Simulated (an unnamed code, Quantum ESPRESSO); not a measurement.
# 1T-ZrS2, layer by layer, part 6 of 7

Aim: screening, gap and ionisation potential of 1T-ZrS2 against the number of layers.

Quantum ESPRESSO 7.5; plane-wave DFT, PBE, GBRV ultrasoft pseudopotentials; geometry by the unnamed code with PAW datasets.

So far. Step 13 (Potential by pp.x, 2 layers): The slope in the vacuum is 0.100 eV/Å for an applied 0.10 V/Å, as it should be. Step 14 (Band structure, 2 layers: no field): Along this path the valence top lies at Γ and the conduction bottom at M.

## Step 16: Relaxation with the unnamed code, 3 layers

Level of this step: plane-wave DFT, PBE-D3(BJ), unnamed-code PAW (unnamed code).

System of this step: 1T-ZrS2, 3 layers, AA stacking. The cell holds 9 atoms: 6 S and 3 Zr. Its edges and angles: a = 3.680 Å, b = 3.680 Å, c = 33.052 Å, α = 90.0°, β = 90.0°, γ = 120.0°. It derives from ZrS2. Vacuum lies along c.

Input file input.yaml:

```yaml
crystal:
  lattice:
    - [3.68, 0.0, 0.0]
    - [-1.84, 3.1869734859, 0.0]
    - [0.0, 0.0, 33.0524123905]
  atoms:
    - { symbol: S, position: [0.6666666667, 0.3333333333, 0.2571673105] }
    - { symbol: Zr, position: [0.0, 0.0, 0.3048310649] }
    - { symbol: S, position: [0.3333333333, 0.6666666667, 0.3524948192] }
    - { symbol: S, position: [0.6666666667, 0.3333333333, 0.4523362456] }
    - { symbol: Zr, position: [0.0, 0.0, 0.5] }
    - { symbol: S, position: [0.3333333333, 0.6666666667, 0.5476637544] }
    - { symbol: S, position: [0.6666666667, 0.3333333333, 0.6475051808] }
    - { symbol: Zr, position: [0.0, 0.0, 0.6951689351] }
    - { symbol: S, position: [0.3333333333, 0.6666666667, 0.7428326895] }
kpoints:
  mp_grid: { grid: [12, 12, 1] }
hamiltonian:
  xc: pbe
  dispersion: d3bj
scf:
  occupations: { method: fermi_dirac, width: 0.05 }
  convergence: { dr2_threshold: 1.0e-08 }
efield:
  axis: 3
  dipole_correction: true
  ramp_position: 0.97
  ramp_width: 0.04
relax:
  f_tol: 0.01
  cell: { fix: [c, alpha, beta] }
output:
  write_potential: true
  write_density: true
  volumetric_format: npy
```

On the command line:

```bash
$ dft run input.yaml --threads 4 --pin off --max-ram 8192MiB --backend cpu --events-out ev --progress --plain --runs-dir out
```

Numbers of over 12 decimals in the logs are rounded to 6 here.

The program printed:

```text
[...]
Crystal: 9 atoms, lattice volume = 387.641 Å³
Basis set: ecut = 420 eV, 7587 PW (Γ), exchange–correlation on 50×50×450 points (8 copies of the dense FFT grid, shifted against one another)
Bands: 45, of which v1, the nominal top of the filled ones, is band 36 counted from 1 (35 counted from 0)
Symmetry: 6 space group operations
k-points: 19 of 144 (time reversal used)
[...]
SCF iter   1: F=—  HF=-17980.006851 eV  |F-HF|=—  |Δ(HF+E_count)|=         —  Δρ=8.12e-4  dr2=4.09e-3  ethr=1.77e-3  p=0.000 e·Å  D=1.53e-4 V/Å  ΔV_dip=-0.01 eV  dr2_dipole=7.66e-7  V_vac-E_F(+/−)=5.86/5.86 eV  ⟨swp⟩=6.3  Hψ=3559  notcnv=0  defer=2
[...]
SCF iter   9: F=-17980.012340 eV  HF=-17980.012340 eV  |F-HF|=7.12e-9  |Δ(HF+E_count)|=   7.12e-9  Δρ=6.23e-7  dr2=5.82e-9  ethr=1.39e-11  p=0.000 e·Å  D=3.47e-6 V/Å  ΔV_dip=-0.00 eV  dr2_dipole=2.17e-9  V_vac-E_F(+/−)=6.01/6.01 eV  ⟨swp⟩=8.8  Hψ=5553  notcnv=0
SCF 1 converged in 9 iterations: F = -17980.012340 eV  dr2 = 5.82e-9
[...]
relax step   1: F+E_penalty+E_count = -17980.01233970 eV  Δ(F+E_penalty+E_count) = +0.000e0 eV  max|allowed force component| = 1.362e0 eV/Å  Δτ_max = 0.0000 Å  P = -4.227 GPa  Ω = 387.641 Å³  fix = [c, alpha, beta]  reactions: c -5.790 GPa  (9 SCF iters, accepted)
Crystal: 9 atoms, lattice volume = 376.955 Å³
Basis set: ecut = 420 eV, 7263 PW (Γ), exchange–correlation on 50×50×450 points (8 copies of the dense FFT grid, shifted against one another)
[...]
SCF iter  10: F=-17980.352981 eV  HF=-17980.352981 eV  |F-HF|=6.15e-10  |Δ(HF+E_count)|=   3.06e-9  Δρ=5.47e-7  dr2=2.68e-9  ethr=1.39e-11  p=-0.000 e·Å  D=-1.47e-6 V/Å  ΔV_dip=0.00 eV  dr2_dipole=3.25e-13  V_vac-E_F(+/−)=5.80/5.80 eV  ⟨swp⟩=7.5  Hψ=5810  notcnv=0
SCF 2 converged in 10 iterations: F = -17980.352981 eV  dr2 = 2.68e-9
[...]
relax step   2: F+E_penalty+E_count = -17980.35298091 eV  Δ(F+E_penalty+E_count) = -3.406e-1 eV  max|allowed force component| = 9.610e-1 eV/Å  Δτ_max = 0.1947 Å  P = +2.335 GPa  Ω = 376.955 Å³  energy of the carried Pulay correction = +4.805e-4 eV  fix = [c, alpha, beta]  reactions: c +2.489 GPa  (10 SCF iters, accepted)
Crystal: 9 atoms, lattice volume = 380.449 Å³
Basis set: ecut = 420 eV, 7347 PW (Γ), exchange–correlation on 50×50×450 points (8 copies of the dense FFT grid, shifted against one another)
[...]
SCF iter  10: F=-17980.586977 eV  HF=-17980.586977 eV  |F-HF|=6.80e-10  |Δ(HF+E_count)|=   1.59e-9  Δρ=4.30e-7  dr2=1.04e-9  ethr=1.39e-11  p=-0.000 e·Å  D=-4.83e-7 V/Å  ΔV_dip=0.00 eV  dr2_dipole=3.45e-12  V_vac-E_F(+/−)=5.90/5.90 eV  ⟨swp⟩=8.8  Hψ=5336  notcnv=0
SCF 3 converged in 10 iterations: F = -17980.586977 eV  dr2 = 1.04e-9
relax step   3: F+E_penalty+E_count = -17980.58697712 eV  Δ(F+E_penalty+E_count) = -2.340e-1 eV  max|allowed force component| = 1.037e-1 eV/Å  Δτ_max = 0.1941 Å  P = -0.548 GPa  Ω = 380.449 Å³  energy of the carried Pulay correction = +3.219e-4 eV  fix = [c, alpha, beta]  reactions: c -0.931 GPa  (10 SCF iters, accepted)
[...]
relax step   4: F+E_penalty+E_count = -17980.63808182 eV  Δ(F+E_penalty+E_count) = -5.110e-2 eV  max|allowed force component| = 7.801e-2 eV/Å  Δτ_max = 0.1949 Å  P = -0.312 GPa  Ω = 378.192 Å³  energy of the carried Pulay correction = +4.242e-4 eV  fix = [c, alpha, beta]  reactions: c -0.783 GPa  (10 SCF iters, accepted)
[...]
relax step   5: F+E_penalty+E_count = -17980.67753189 eV  Δ(F+E_penalty+E_count) = -3.945e-2 eV  max|allowed force component| = 3.095e-2 eV/Å  Δτ_max = 0.1927 Å  P = -0.170 GPa  Ω = 378.601 Å³  energy of the carried Pulay correction = +4.056e-4 eV  fix = [c, alpha, beta]  reactions: c -0.451 GPa  (10 SCF iters, accepted)
[...]
relax step   6: F+E_penalty+E_count = -17980.69629366 eV  Δ(F+E_penalty+E_count) = -1.876e-2 eV  max|allowed force component| = 3.337e-2 eV/Å  Δτ_max = 0.1946 Å  P = -0.029 GPa  Ω = 378.543 Å³  energy of the carried Pulay correction = +4.082e-4 eV  fix = [c, alpha, beta]  reactions: c -0.107 GPa  (10 SCF iters, accepted)
[...]
relax step   7: F+E_penalty+E_count = -17980.69656656 eV  Δ(F+E_penalty+E_count) = -2.729e-4 eV  max|allowed force component| = 1.757e-3 eV/Å  Δτ_max = 0.0104 Å  P = -0.007 GPa  Ω = 379.077 Å³  energy of the carried Pulay correction = +3.840e-4 eV  fix = [c, alpha, beta]  reactions: c -0.019 GPa  (7 SCF iters, accepted)
[...]
SCF iter   4: F=-17980.696132 eV  HF=-17980.696132 eV  |F-HF|=7.64e-11  |Δ(HF+E_count)|=   3.04e-9  Δρ=4.72e-7  dr2=4.88e-10  ethr=1.39e-11  p=-0.000 e·Å  D=-1.44e-6 V/Å  ΔV_dip=0.00 eV  dr2_dipole=6.23e-12  V_vac-E_F(+/−)=5.88/5.88 eV  ⟨swp⟩=8.1  Hψ=5068  notcnv=0
SCF 8 converged in 4 iterations: F = -17980.696132 eV  dr2 = 4.88e-10
relax step   8: F+E_penalty+E_count = -17980.69613189 eV  Δ(F+E_penalty+E_count) = +4.347e-4 eV  max|allowed force component| = 1.672e-3 eV/Å  Δτ_max = 0.0000 Å  P = -0.006 GPa  Ω = 379.077 Å³  fix = [c, alpha, beta]  reactions: c -0.017 GPa  stress off target by 5.04e-4 GPa on what of the cell is left free  SCF on the basis re-selected at this cell (its energy is not comparable with the rows above)  (4 SCF iters)
[...]
WARN: The output density's exchange-correlation potential varies sharply where the density is thin. Do not read a vacuum level from v_tot or v_xc, or from such a field of the output density. On a cell that repeats whose density bears no net charge and no dipole along the vacuum's axis use v_es (v_loc + v_h of the components); under efield.dipole_correction with no amplitude use v_es + v_field, which holds any externa [...]
SCF converged after 4 iterations
Free energy (F): -17980.696132 eV
[...]
Internal energy: -17980.696124 eV  (E = F + TS)
E sigma→0 (E₀):  -17980.696128 eV
Entropy (-TS):   -0.000008 eV (-0.001 meV/atom)
Fermi energy:    1.324726 eV
Dipole field:    D = 0.000001 V/Å  (p = 0.000002 e·Å, saw-weighted, corrected)
Work function:   Φ+ = 5.8763 eV   Φ− = 5.8764 eV
[...]
--- Forces (eV/Å), atoms counted from 1 ---
  atom   1  S      0.00000000    -0.00000000     0.00165267
  atom   2  Zr     0.00000000     0.00000000     0.00009429
  atom   3  S      0.00000000     0.00000000     0.00046804
  atom   4  S      0.00000000    -0.00000000     0.00058534
  atom   5  Zr     0.00000000     0.00000000     0.00005233
  atom   6  S      0.00000000     0.00000000    -0.00061994
  atom   7  S      0.00000000    -0.00000000    -0.00053155
  atom   8  Zr     0.00000000    -0.00000000    -0.00003089
  atom   9  S      0.00000000     0.00000000    -0.00167268
  max |Σ_I F_I| component: 2.40e-6 eV/Å
--- Stress (GPa, compression-positive) ---
       -0.000504       0.000000       0.000000
        0.000000      -0.000504       0.000000
        0.000000       0.000000      -0.017427
  P = ⅓ Tr σ = -0.0061 GPa (-0.061 kbar)
--- Band table (eV; the first three rows and the last of 19) ---
  k-point 0: bands = [... 32 lower, 0.7747, 0.7747, 0.8281, 0.8281, 2.4531, 2.4531, 2.4795, 2.4795, ... 5 higher]
  k-point 1: bands = [... 32 lower, 0.4686, 0.5697, 0.6339, 0.7888, 2.5122, 2.5458, 2.5641, 2.7013, ... 5 higher]
  k-point 2: bands = [... 32 lower, 0.2017, 0.2769, 0.3881, 0.7496, 2.4472, 2.4719, 2.4848, 3.2016, ... 5 higher]
  k-point 18: bands = [... 32 lower, -0.9477, -0.9477, -0.8072, -0.5797, 3.1976, 3.2538, 3.2899, 3.8084, ... 5 higher]
--- Relaxed structure (7 steps of the walk, 7 accepted, 1 SCFs on fresh bases) ---
[...]
cell:  # Å, volume = 379.0769 Å³
    - [3.639123, 0, 0]
    - [-1.819562, 3.151573, 0]
    - [0, 0, 33.0524123905]
  atoms:
    - { symbol: S, position: [0.666667, 0.333333, 0.282220] }
    - { symbol: Zr, position: [3.596975607693066e-17, 0, 0.326474] }
    - { symbol: S, position: [0.333333, 0.666667, 0.370633] }
    - { symbol: S, position: [0.666667, 0.333333, 0.455859] }
    - { symbol: Zr, position: [0, 0, 0.500000] }
    - { symbol: S, position: [0.333333, 0.666667, 0.544141] }
    - { symbol: S, position: [0.666667, 0.333333, 0.629367] }
    - { symbol: Zr, position: [-3.596935000920704e-17, 0, 0.673526] }
    - { symbol: S, position: [0.333333, 0.666667, 0.717781] }
```

Wall time 56 s (4 threads of Arm Neoverse V2, shared host); peak memory 0.88 GiB; 3.7 min of CPU time.

Step by step:

| step | energy less that of the first step (eV) | largest force component (eV/Å) | pressure (GPa) | volume (Å³) |
| --- | --- | --- | --- | --- |
| 1 | 0.0000 | 1.3617 | -4.23 | 387.64 |
| 2 | -0.3406 | 0.9610 | 2.33 | 376.96 |
| 3 | -0.5746 | 0.1037 | -0.55 | 380.45 |
| 4 | -0.6257 | 0.0780 | -0.31 | 378.19 |
| 5 | -0.6652 | 0.0309 | -0.17 | 378.60 |
| 6 | -0.6840 | 0.0334 | -0.03 | 378.54 |
| 7 | -0.6842 | 0.0018 | -0.01 | 379.08 |
| 8* | -0.6838 | 0.0017 | -0.01 | 379.08 |

Relaxation steps marked * repeat the geometry before them on a plane-wave basis chosen anew for their cell, so energy and pressure can jump there.

| cell as run | before | after | change |
| --- | --- | --- | --- |
| a (Å) | 3.680 | 3.639 | -1.1 % |
| b (Å) | 3.680 | 3.639 | -1.1 % |

The atoms that moved most (Å, along periodic axes as changes of fractional coordinates times the final cell, across vacuum about the mean position):

| atom | dx | dy | dz | length |
| --- | --- | --- | --- | --- |
| S1 | 0.000 | 0.000 | 0.828 | 0.828 |
| S9 | 0.000 | 0.000 | -0.828 | 0.828 |
| Zr2 | 0.000 | 0.000 | 0.715 | 0.715 |
| Zr8 | 0.000 | 0.000 | -0.715 | 0.715 |
| S3 | 0.000 | 0.000 | 0.600 | 0.600 |
| S7 | 0.000 | 0.000 | -0.600 | 0.600 |
| S6 | 0.000 | 0.000 | -0.116 | 0.116 |
| S4 | 0.000 | 0.000 | 0.116 | 0.116 |

Read from the output:

| Item | Value |
| --- | --- |
| free energy | -17980.6961 eV |
| Fermi energy | 1.325 eV |
| gap by band count | 0.9724 eV |
| dipole along the normal | 2.09e-6 e·Å |
| vacuum level at the upper face over a Fermi level inside the gap | 5.876 eV |
| vacuum level at the lower face over a Fermi level inside the gap | 5.876 eV |

## Step 17: SCF with pw.x, 3 layers: no field

Level of this step: plane-wave DFT, PBE, GBRV ultrasoft pseudopotentials (Quantum ESPRESSO 7.5).

Input file n3.f0.in:

```
&control
  prefix = 'n3.f0'
  outdir = './out'
  pseudo_dir = './pseudo'
  calculation = 'scf'
  tprnfor = .true.
  tefield = .true.
  dipfield = .true.
/
&system
  ibrav = 0
  nat = 9
  ntyp = 2
  ecutwfc = 40
  ecutrho = 200
  occupations = 'smearing'
  smearing = 'fd'
  degauss = 0.004
  edir = 3
  emaxpos = 0.97
  eopreg = 0.04
  eamp = 0.0
  nbnd = 40
/
&electrons
  conv_thr = 1e-09
  mixing_beta = 0.4
  electron_maxstep = 120
  mixing_mode = 'plain'
/
ATOMIC_SPECIES
  S   32.0600  s_pbe_v1.4.uspp.F.UPF
  Zr  91.2240  zr_pbe_v1.uspp.F.UPF
CELL_PARAMETERS angstrom
  3.63912337853222 0.00000000000000 -0.00000000000000
  -1.81956168926611 3.15157329331475 -0.00000000000000
  -0.00000000000000 -0.00000000000000 33.05241239050000
ATOMIC_POSITIONS crystal
  S   0.666666666667 0.333333333333 0.282219521039
  Zr  0.000000000000 -0.000000000000 0.326474349448
  S   0.333333333333 0.666666666667 0.370633341485
  S   0.666666666667 0.333333333333 0.455858625895
  Zr  -0.000000000000 0.000000000000 0.499999617589
  S   0.333333333333 0.666666666667 0.544140772292
  S   0.666666666667 0.333333333333 0.629367065240
  Zr  -0.000000000000 0.000000000000 0.673525894886
  S   0.333333333333 0.666666666667 0.717780812125
K_POINTS automatic
  12 12 1 0 0 0
```

On the command line:

```bash
$ OMP_NUM_THREADS=1 mpirun -n 4 pw.x -nk 4 -in n3.f0.in > n3.f0.out
```

The program printed:

```text
[banner, memory and clock lines left out]
Program PWSCF v.7.5 starts
[...]
number of electrons       =        72.00
     number of Kohn-Sham states=           40
     kinetic-energy cutoff     =      40.0000  Ry
     charge density cutoff     =     200.0000  Ry
[...]
number of k points=    74  Fermi-Dirac smearing, width (Ry)=  0.0040
[...]
Dense  grid:   122297 G-vectors     FFT dimensions: (  32,  32, 288)
[...]
negative rho (up, down):  1.837E-01 0.000E+00
[...]
Starting wfcs are   63 randomized atomic wfcs
[...]
negative rho (up, down):  1.863E-01 0.000E+00
[...]
estimated scf accuracy    <       0.59048172 Ry
[...]
negative rho (up, down):  1.885E-01 0.000E+00
[...]
estimated scf accuracy    <       0.09254689 Ry
[...]
negative rho (up, down):  1.900E-01 0.000E+00
[...]
estimated scf accuracy    <       0.01101220 Ry
[...]
negative rho (up, down):  1.912E-01 0.000E+00
[...]
estimated scf accuracy    <       0.00355199 Ry
[...]
negative rho (up, down):  1.914E-01 0.000E+00
[...]
estimated scf accuracy    <       0.00453765 Ry
[...]
negative rho (up, down):  1.914E-01 0.000E+00
[...]
estimated scf accuracy    <       0.00040191 Ry
[...]
negative rho (up, down):  1.913E-01 0.000E+00
[...]
estimated scf accuracy    <       0.00013137 Ry
[...]
negative rho (up, down):  1.913E-01 0.000E+00
[...]
estimated scf accuracy    <       0.00008147 Ry
[...]
negative rho (up, down):  1.913E-01 0.000E+00
[...]
estimated scf accuracy    <       0.00002427 Ry
[...]
negative rho (up, down):  1.912E-01 0.000E+00
[...]
estimated scf accuracy    <       0.00001038 Ry
[...]
negative rho (up, down):  1.912E-01 0.000E+00
[...]
estimated scf accuracy    <       0.00000347 Ry
[...]
negative rho (up, down):  1.912E-01 0.000E+00
[...]
estimated scf accuracy    <       0.00000017 Ry
[...]
negative rho (up, down):  1.912E-01 0.000E+00
[...]
estimated scf accuracy    <       0.00000026 Ry
[...]
negative rho (up, down):  1.912E-01 0.000E+00
[...]
estimated scf accuracy    <       0.00000003 Ry
[...]
negative rho (up, down):  1.912E-01 0.000E+00
[...]
estimated scf accuracy    <       0.00000005 Ry
[...]
negative rho (up, down):  1.912E-01 0.000E+00
[...]
Total length         59.9616 bohr
[...]
estimated scf accuracy    <       0.00000001 Ry
[...]
negative rho (up, down):  1.912E-01 0.000E+00
[...]
Computed dipole along edir(3) :
        Dipole               -0.0000 Ry au,         -0.0000 Debye
        Dipole field         -0.0000 Ry au,
        Potential amp.        0.0000 Ry
        Total length         59.9616 bohr
[...]
the Fermi energy is     1.3554 ev
!    total energy              =    -443.07162617 Ry
     estimated scf accuracy    <          7.0E-10 Ry
     smearing contrib. (-TS)   =      -0.00000134 Ry
     internal energy E=F+TS    =    -443.07162483 Ry
[...]
one-electron contribution =   -4181.35378099 Ry
     hartree contribution      =    2099.20284369 Ry
     xc contribution           =    -104.11524640 Ry
     ewald contribution        =    1743.19455887 Ry
     electric field correction =       0.00000000 Ry
     convergence has been achieved in  17 iterations
     negative rho (up, down):  1.912E-01 0.000E+00
[...]
Total force =     0.006960     Total SCF correction =     0.000086
[...]
```

Numbers from this step:

| Quantity | Value |
| --- | --- |
| free energy | -6028.2966 eV |
| Fermi energy | 1.355 eV |
| dipole along the normal | 0 e·Å |
| valence top, on the run's zero | 0.8564 eV |
| conduction bottom, on the run's zero | 1.832 eV |
| gap by band count | 0.9755 eV |

## Step 18: Potential by pp.x, 3 layers

Input file n3.f0.pot.in:

```
&inputpp
  prefix = 'n3.f0'
  outdir = './out'
  filplot = 'n3.f0.pot.dat'
  plot_num = 11
/
```

On the command line:

```bash
$ OMP_NUM_THREADS=1 mpirun -n 4 pp.x -in n3.f0.pot.in > n3.f0.pot.out
```

This step gave:

* slope of the potential above: 1.31e-5 eV/Å
* upper vacuum line continued to the top atoms, over the valence top: 6.375 eV
* slope of the potential below: -9.36e-6 eV/Å
* lower vacuum line continued to the bottom atoms, over the valence top: 6.375 eV
* vacuum level at the upper face over the valence top of the mesh: 6.375 eV
* vacuum level at the lower face over the valence top of the mesh: 6.375 eV

## Step 19: SCF with pw.x, 3 layers: field 0.1 V/Å

n3.f1.in is the input of step 17 with these lines changed:

```diff
@@ -1,3 +1,3 @@
 &control
-  prefix = 'n3.f0'
+  prefix = 'n3.f1'
   outdir = './out'
@@ -21,3 +21,3 @@
   eopreg = 0.04
-  eamp = 0.0
+  eamp = 0.00194469
   nbnd = 40
@@ -29,2 +29,3 @@
   mixing_mode = 'plain'
+  startingpot = 'file'
 /
```

On the command line:

```bash
$ cp -r out/n3.f0.save out/n3.f1.save
$ OMP_NUM_THREADS=1 mpirun -n 4 pw.x -nk 4 -in n3.f1.in > n3.f1.out
```

The program printed:

```text
[banner, memory and clock lines left out]
Program PWSCF v.7.5 starts
[...]
number of electrons       =        72.00
     number of Kohn-Sham states=           40
     kinetic-energy cutoff     =      40.0000  Ry
     charge density cutoff     =     200.0000  Ry
[...]
number of k points=    74  Fermi-Dirac smearing, width (Ry)=  0.0040
[...]
Dense  grid:   122297 G-vectors     FFT dimensions: (  32,  32, 288)
[...]
The initial density is read from file :
[...]
negative rho (up, down):  1.912E-01 0.000E+00
[...]
Starting wfcs are   63 randomized atomic wfcs
[...]
negative rho (up, down):  1.912E-01 0.000E+00
[...]
estimated scf accuracy    <       0.05494140 Ry
[...]
negative rho (up, down):  1.913E-01 0.000E+00
[...]
estimated scf accuracy    <      86.78274283 Ry
[...]
negative rho (up, down):  1.912E-01 0.000E+00
[...]
estimated scf accuracy    <       0.01980346 Ry
[...]
negative rho (up, down):  1.912E-01 0.000E+00
[...]
estimated scf accuracy    <       0.01096821 Ry
[...]
negative rho (up, down):  1.912E-01 0.000E+00
[...]
estimated scf accuracy    <       0.01062289 Ry
[...]
negative rho (up, down):  1.912E-01 0.000E+00
[...]
estimated scf accuracy    <       0.00873861 Ry
[...]
negative rho (up, down):  1.912E-01 0.000E+00
[...]
estimated scf accuracy    <       0.00672441 Ry
[...]
negative rho (up, down):  1.912E-01 0.000E+00
[...]
estimated scf accuracy    <       0.00534546 Ry
[...]
negative rho (up, down):  1.912E-01 0.000E+00
[...]
estimated scf accuracy    <       0.00458890 Ry
[...]
negative rho (up, down):  1.912E-01 0.000E+00
[...]
estimated scf accuracy    <       0.00388767 Ry
[...]
negative rho (up, down):  1.912E-01 0.000E+00
[...]
estimated scf accuracy    <       0.00259255 Ry
[...]
negative rho (up, down):  1.912E-01 0.000E+00
[...]
estimated scf accuracy    <       0.00029212 Ry
[...]
negative rho (up, down):  1.912E-01 0.000E+00
[...]
estimated scf accuracy    <       0.00096516 Ry
[...]
negative rho (up, down):  1.913E-01 0.000E+00
[...]
estimated scf accuracy    <       0.00043514 Ry
[...]
negative rho (up, down):  1.912E-01 0.000E+00
[...]
estimated scf accuracy    <       0.00039658 Ry
[...]
negative rho (up, down):  1.912E-01 0.000E+00
[...]
estimated scf accuracy    <       0.00007541 Ry
[...]
negative rho (up, down):  1.912E-01 0.000E+00
[...]
estimated scf accuracy    <       0.00000088 Ry
[...]
negative rho (up, down):  1.912E-01 0.000E+00
[...]
estimated scf accuracy    <       0.00000328 Ry
[...]
negative rho (up, down):  1.912E-01 0.000E+00
[...]
estimated scf accuracy    <       0.00000113 Ry
[...]
negative rho (up, down):  1.912E-01 0.000E+00
[...]
estimated scf accuracy    <       0.00000006 Ry
[...]
negative rho (up, down):  1.912E-01 0.000E+00
[...]
estimated scf accuracy    <          8.8E-09 Ry
[...]
negative rho (up, down):  1.912E-01 0.000E+00
[...]
estimated scf accuracy    <          1.9E-09 Ry
[...]
negative rho (up, down):  1.912E-01 0.000E+00
[...]
Computed dipole along edir(3) :
        Dipole                0.1728 Ry au,          0.4391 Debye
        Dipole field          0.0008 Ry au,
        E field amplitude [Ha a.u.]:  1.9447E-03
        Potential amp.        0.1314 Ry
        Total length         59.9616 bohr
[...]
the Fermi energy is     1.3674 ev
!    total energy              =    -443.07196187 Ry
     estimated scf accuracy    <          7.9E-10 Ry
     smearing contrib. (-TS)   =      -0.00000204 Ry
     internal energy E=F+TS    =    -443.07195982 Ry
[...]
one-electron contribution =   -4181.35273659 Ry
     hartree contribution      =    2099.20193461 Ry
     xc contribution           =    -104.11519138 Ry
     ewald contribution        =    1743.19455887 Ry
     electric field correction =      -0.00052534 Ry
     convergence has been achieved in  23 iterations
     negative rho (up, down):  1.912E-01 0.000E+00
[...]
Total force =     0.007532     Total SCF correction =     0.000114
[...]
```

This step gave:

* free energy: -6028.3011 eV
* Fermi energy: 1.367 eV
* dipole along the normal: 0.09142 e·Å
* valence top, on the run's zero: 0.9311 eV
* conduction bottom, on the run's zero: 1.811 eV
* gap by band count: 0.8798 eV

[end of part 6 of 7]

[Logs are printed without paths, hosts, clocks, repeated set-up lines and the standing remarks that a program may print on its own settings, such as how far it seeks lower states.]

[Hosts, paths, dates, database ids (printed as entryN), source tags and the programs' standing remarks are cut or masked in the printed files.]

[Maps of the electrostatic potential energy from the unnamed code leave out the sawtooth potential of an applied field or a dipole correction, so their vacuum need not be flat; planar profiles and work functions include it.]
